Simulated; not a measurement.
# Simulated STM of Zr(0001)-(2x2)-Au, hcp site, part 4 of 4

Aim: Tersoff-Hamann images and vacuum spectra of Zr(0001)-(2x2)-Au, hcp site.

Plane-wave DFT, PBE-D3(BJ), built-in PAW (the session's first sound run).

So far, work function, upper face (eV): step 2 (relaxing the slab, PBE D3(BJ)) 4.18; step 3 (band densities for the images, PBE D3(BJ)) 4.18; step 4 (another functional: hamiltonian.xc = "r2scan") 4.17; step 5 (another functional: hamiltonian.xc = "rpbe") 4.04.

## (7) The same run with other settings: scf.lower_state_search = "off"

Level of this step: plane-wave DFT, PBE-D3(BJ), built-in PAW; Tersoff-Hamann images.

Another changed input: it repeats the earlier run that gave the images with scf.lower_state_search to off; its output block differs too.

The input, input.yaml:

```yaml
crystal:
  lattice:
    - [6.46, 0.0, 0.0]
    - [3.23, 5.5945241084, 0.0]
    - [0.0, 0.0, 27.2834993265]
  atoms:
    - { symbol: Zr, position: [0.3333333333, 0.3333333333, 0.3115436146] }
    - { symbol: Zr, position: [0.3333333333, 0.8333333333, 0.3115436146] }
    - { symbol: Zr, position: [0.8333333333, 0.3333333333, 0.3115436146] }
    - { symbol: Zr, position: [0.8333333333, 0.8333333333, 0.3115436146] }
    - { symbol: Zr, position: [0.0, 0.0, 0.4058385205] }
    - { symbol: Zr, position: [0.0, 0.5, 0.4058385205] }
    - { symbol: Zr, position: [0.5, 0.0, 0.4058385205] }
    - { symbol: Zr, position: [0.5, 0.5, 0.4058385205] }
    - { symbol: Zr, position: [0.3333333333, 0.3333333333, 0.5011613191] }
    - { symbol: Zr, position: [0.3291805939, 0.835409703, 0.5007065728] }
    - { symbol: Zr, position: [0.835409703, 0.3291805939, 0.5007065728] }
    - { symbol: Zr, position: [0.835409703, 0.835409703, 0.5007065728] }
    - { symbol: Zr, position: [0.0, 0.0, 0.59208887] }
    - { symbol: Zr, position: [-0.0062820938, 0.5031410469, 0.5906801151] }
    - { symbol: Zr, position: [0.5031410469, -0.0062820938, 0.5906801151] }
    - { symbol: Zr, position: [0.5031410469, 0.5031410469, 0.5906801151] }
    - { symbol: Au, position: [0.3333333333, 0.3333333333, 0.6656091665] }
kpoints:
  mp_grid: { grid: [12, 12, 1] }
hamiltonian:
  xc: pbe
  dispersion: d3bj
scf:
  occupations: { method: fermi_dirac, width: 0.05 }
  convergence: { dr2_threshold: 1.0e-09 }
  n_extra_bands: 33
  lower_state_search: "off"
efield:
  axis: 3
  dipole_correction: true
  ramp_position: 0.97
  ramp_width: 0.06
output:
  band_densities: [{ e_range: [-1.0, 0] }, { e_range: [0, 1.0] }]
  write_potential: true
  write_density: true
  volumetric_format: npy
```

Run with:

```bash
dft run input.yaml --threads 4 --pin off --max-ram 12288MiB --backend cpu --events-out ev --progress --plain --runs-dir out
```

Numbers of over 12 decimals in the logs are rounded to 6 here.

Log:

```text
[...]
Crystal: 17 atoms, lattice volume = 986.043 Å³
Basis set: ecut = 420 eV, 19315 PW (Γ)
Bands: 139, of which v1, the nominal top of the filled ones, is band 106 counted from 1 (105 counted from 0)
Symmetry: 6 space group operations
[...]
k-points: 19 of 144 (time reversal used)
[...]
SCF iter   1: F=—  HF=-80091.272320 eV  |F-HF|=—  |Δ(HF+E_count)|=         —  Δρ=5.28e-3  dr2=3.46e0  ethr=1.77e-3  p=-0.006 e·Å  D=-1.03e-3 V/Å  ΔV_dip=0.03 eV  dr2_dipole=3.86e-2  V_vac-E_F(+/−)=4.17/4.14 eV  ⟨swp⟩=9.5  Hψ=12095  notcnv=0  defer=22
[...]
SCF iter  11: F=-80091.183183 eV  HF=-80091.183183 eV  |F-HF|=5.82e-11  |Δ(HF+E_count)|=  8.88e-10  Δρ=1.07e-7  dr2=3.31e-10  ethr=1.00e-12  p=0.005 e·Å  D=8.80e-4 V/Å  ΔV_dip=-0.02 eV  dr2_dipole=2.68e-11  V_vac-E_F(+/−)=4.18/4.21 eV  ⟨swp⟩=19.2  Hψ=7944  notcnv=0
SCF 1 converged in 11 iterations: F = -80091.183183 eV  dr2 = 3.31e-10
[...]
SCF converged after 11 iterations
Free energy (F): -80091.183183 eV
[...]
Internal energy: -80090.957493 eV  (E = F + TS)
E sigma→0 (E₀):  -80091.070338 eV
Entropy (-TS):   -0.225690 eV (-13.276 meV/atom)
Fermi energy:    3.190334 eV
Dipole field:    D = 0.000877 V/Å  (p = 0.004778 e·Å, saw-weighted, corrected)
Work function:   Φ+ = 4.1821 eV   Φ− = 4.2060 eV
[...]
--- Band table (eV; the first three rows and the last of 19) ---
  k-point 0: bands = [... 102 lower, 3.3007, 3.6879, 3.8320, 3.8422, 3.8422, 3.9563, 3.9643, 3.9643, ... 29 higher]
  k-point 1: bands = [... 102 lower, 3.3012, 3.6378, 3.7391, 3.7711, 3.7933, 3.8582, 3.9207, 3.9609, ... 29 higher]
  k-point 2: bands = [... 102 lower, 3.2800, 3.5145, 3.5484, 3.6185, 3.6370, 3.6900, 3.7792, 3.8253, ... 29 higher]
  k-point 18: bands = [... 102 lower, 2.6685, 2.7340, 2.7422, 2.7729, 2.7793, 3.2086, 3.2487, 3.2781, ... 29 higher]
--- Band densities, each state counted as filled ---
  window                                       electrons  max residual (eV)  cut levels
  e_range: [-1, 0]                             23.319444             2.4e-6           0
  e_range: [0, 1]                              29.194444             4.8e-4           0
```

The job ended after 43 s (4 threads of Intel Xeon Platinum 8559C (Emerald Rapids), shared host; peak memory 4.5 GiB).

Numbers from this step:

| Quantity | Value |
| --- | --- |
| energy at zero smearing | -80091.0703 eV |
| work function, upper face | 4.182 eV |
| work function, lower face | 4.206 eV |
| dipole along the normal | 0.004778 e·Å |
| decay constant at -1 V | 1.173 Å⁻¹ |
| decay constant at +1 V | 1.035 Å⁻¹ |
| step between the vacuum levels | -0.02392 eV |

Tip height over the top atom over a1 and a2. Constant current at the density 1.820e-05 e/Å^3, sample bias -1 V.

Ten even steps from '_' (3.22 Å) to '@' (3.77 Å):
```
......::::------======++++======------::::....
........::::::----------------------::::::....
::::::::::::::::::::::::::::::::::::::::::::::
::::::::::::::::::::..............::::::::::::
------------::::::....................::::::--
----======------::::....__________....::::----
======++++====----::....____________....::----
==++++++++++++++==--::....__________....::--==
++++************++==--::....________....::--==
++****##########**++==--::....______....::--==
++**####%%%%%%%%##****++--::....____....::--++
++**##%%%%@@@@%%%%####**++--::..........::--++
++**##%%%%@@@@@@@@%%%%##**==--::........::--==
++**##%%@@@@@@@@@@@@%%##**++==--::::..::::--==
==**##%%%%@@@@@@@@@@@@%%##**++==--::::::::--==
==++**##%%@@@@@@@@@@@@%%%%##**++----::::::----
--==**##%%%%@@@@@@@@@@@@%%##**++==--::::::::--
--==++**##%%%%@@@@@@@@@@%%##**++==----::::::--
::--==++**##%%%%%%@@%%%%%%##**++++==--::::::::
::::--==++**####%%%%%%%%####**++++==--::::..::
..::::--==++****##########****++====--::::....
....::::--====++************++++==----::::....
......::::----====++++++++++++====----::::....
```
Columns: a1 from 0 to 0.978; rows upwards: a2 from 0 to 0.978.

Tip height over the top atom over a1 and a2. Constant current at the density 6.593e-05 e/Å^3, sample bias +1 V.

Values in Å, 12 rows by 16 columns, each cell a mean:
```
2.83 2.85 2.94 3.05 3.17 3.29 3.37 3.44 3.45 3.43 3.38 3.29 3.17 3.05 2.93 2.86
2.97 2.97 2.98 3.01 3.05 3.10 3.16 3.21 3.23 3.24 3.22 3.17 3.11 3.06 3.01 2.98
3.18 3.20 3.20 3.19 3.16 3.12 3.10 3.08 3.08 3.07 3.07 3.07 3.07 3.09 3.12 3.16
3.38 3.43 3.45 3.44 3.40 3.33 3.24 3.14 3.07 3.02 3.00 3.02 3.06 3.13 3.23 3.32
3.52 3.60 3.65 3.67 3.64 3.58 3.48 3.35 3.22 3.09 3.02 3.01 3.06 3.16 3.30 3.43
3.59 3.70 3.78 3.82 3.82 3.78 3.71 3.58 3.44 3.26 3.13 3.05 3.06 3.16 3.32 3.47
3.58 3.72 3.83 3.90 3.93 3.92 3.87 3.76 3.64 3.45 3.29 3.14 3.08 3.13 3.28 3.45
3.50 3.66 3.81 3.91 3.96 3.98 3.95 3.88 3.78 3.61 3.44 3.25 3.12 3.09 3.20 3.36
3.36 3.54 3.71 3.84 3.92 3.96 3.97 3.92 3.84 3.71 3.55 3.35 3.17 3.06 3.09 3.21
3.16 3.34 3.54 3.69 3.80 3.88 3.90 3.89 3.84 3.73 3.60 3.41 3.22 3.05 2.98 3.04
2.96 3.10 3.30 3.47 3.61 3.71 3.77 3.78 3.76 3.68 3.57 3.42 3.23 3.05 2.91 2.89
2.83 2.90 3.05 3.21 3.36 3.48 3.56 3.61 3.61 3.56 3.49 3.36 3.21 3.05 2.90 2.83
```
Columns: a1 from 0 to 0.978; rows upwards: a2 from 0 to 0.978.

```tsv
quantity	this run	earlier run	difference
work function, upper face (eV)	4.182	4.182	1.4e-11
work function, lower face (eV)	4.206	4.206	-8.3e-11
dipole along the normal (e·Å)	0.004778	0.004778	-1.9e-11
decay constant at -1 V (Å⁻¹)	1.173	1.173	6.7e-12
corrugation at -1 V, setpoint from 3.5 Å (Å)	0.5574	0.5574	-1.2e-10
decay constant at +1 V (Å⁻¹)	1.035	1.035	-8.9e-9
corrugation at +1 V, setpoint from 3.5 Å (Å)	1.183	1.183	1.4e-5
```

Nothing in the table moves by 0.01 in its unit (for the dipole 0.5 % and 5e-5 e·Å).

## (8) Results

```yaml
work_function: 4.18 eV
filled_states_sample_bias_minus_0p3_v_setpoint_the_mean_density_at_3p5_a: corrugation 0.45 Å, highest over Au
filled_states_sample_bias_minus_1_v_setpoint_the_mean_density_at_3p5_a: corrugation 0.56 Å, highest over Au
filled_states_sample_bias_minus_2_v_setpoint_the_mean_density_at_3p5_a: corrugation 0.77 Å, highest over Au
empty_states_sample_bias_plus_0p3_v_setpoint_the_mean_density_at_3p5_a: corrugation 0.89 Å, highest over Au
empty_states_sample_bias_plus_1_v_setpoint_the_mean_density_at_3p5_a: corrugation 1.2 Å, highest over Au
empty_states_sample_bias_plus_2_v_setpoint_the_mean_density_at_3p5_a: corrugation 1.4 Å, highest over Au
```

**Reading.** The bright spots lie over Au in the filled states and over Au in the empty states, with corrugations from 0.45 to 1.4 Å. Between 3 and 5 Å the density falls as exp(−2κz) with κ from 0.97 to 1.21 Å⁻¹, so the current drops by a factor of 6.9 to 11 per ångström. The Tersoff-Hamann model takes an s-wave tip and leaves out forces between tip and sample. The in-plane cell was held at the value typed in, not relaxed. Spin-orbit coupling is left out, which matters for the bands of elements this heavy.

[Logs are printed without paths, hosts, clocks, repeated set-up lines and the standing remarks that a program may print on its own settings, such as how far it seeks lower states.]

[Hosts, paths, dates, database ids (printed as entryN), source tags and the programs' standing remarks are cut or masked in the printed files.]
